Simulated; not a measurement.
Rows from a G0W0 calculation on InTe (GaSe-type monolayer) (G0W0 on PBE, plane waves, PAW; PAW set soft_1; 6×6×1 mesh, 2760 empty bands, screening to 165 eV, PAW set soft_1 files), in eV. Spin-orbit coupling is left out.

```tsv
row	k	band	start	Σx	Σc at the solution	Vxc
A	Γ	c2	-3.198	-8.138	-3.572	-11.905
B	(0.000, 0.167, 0.000)	c2	-2.755	-7.173	-3.580	-10.931
C	Γ	v1	-5.457	-13.996	0.726	-12.441
D	(0.000, 0.167, 0.000)	c1	-3.280	-10.282	-3.387	-13.850
E	(0.000, 0.167, 0.000)	v1	-5.434	-14.303	0.740	-12.727
F	Γ	c1	-4.077	-9.747	-3.111	-12.985
```

Give the quasiparticle energies and the shift of each level.

The quasiparticle equation reads E = start + Σx + Σc(E) − Vxc.

```tsv
row	E (eV)	shift (eV)
A	-3.003	+0.195
B	-2.576	+0.178
C	-6.286	−0.829
D	-3.099	+0.181
E	-6.270	−0.836
F	-3.950	+0.127
```

The gap over the computed points goes from 1.36 eV to 2.32 eV.

Limits: not at the basis limit; coarse mesh for a sheet; no spin-orbit coupling.

Cost of the run (G0W0, PBE, InTe, 4 atoms, k-mesh 6×6×1, cutoff 420 eV, 2760 empty bands, screening cutoff 165 eV, contour deformation): 6.3 min of wall time on 1 × NVIDIA H100 80GB HBM3 (shared by up to 6 runs) with 3 threads of AMD EPYC 7R13 (Zen 3), shared host.

[Paths, hosts, dates, memory and timing lines, banners, echoed tables and standing remarks are left out of the program output.]

[Logs are printed without paths, hosts, clocks, repeated set-up lines and the standing remarks that a program may print on its own settings, such as how far it seeks lower states.]

[Runs of the session that timed out or met a known fault of the program may be left out.]

[Cells called generated may have been cut or substituted from an entry of the Crystallography Open Database or the Materials Project.]

[Hosts, paths, dates, database ids (printed as entryN), source tags and the programs' standing remarks are cut or masked in the printed files.]
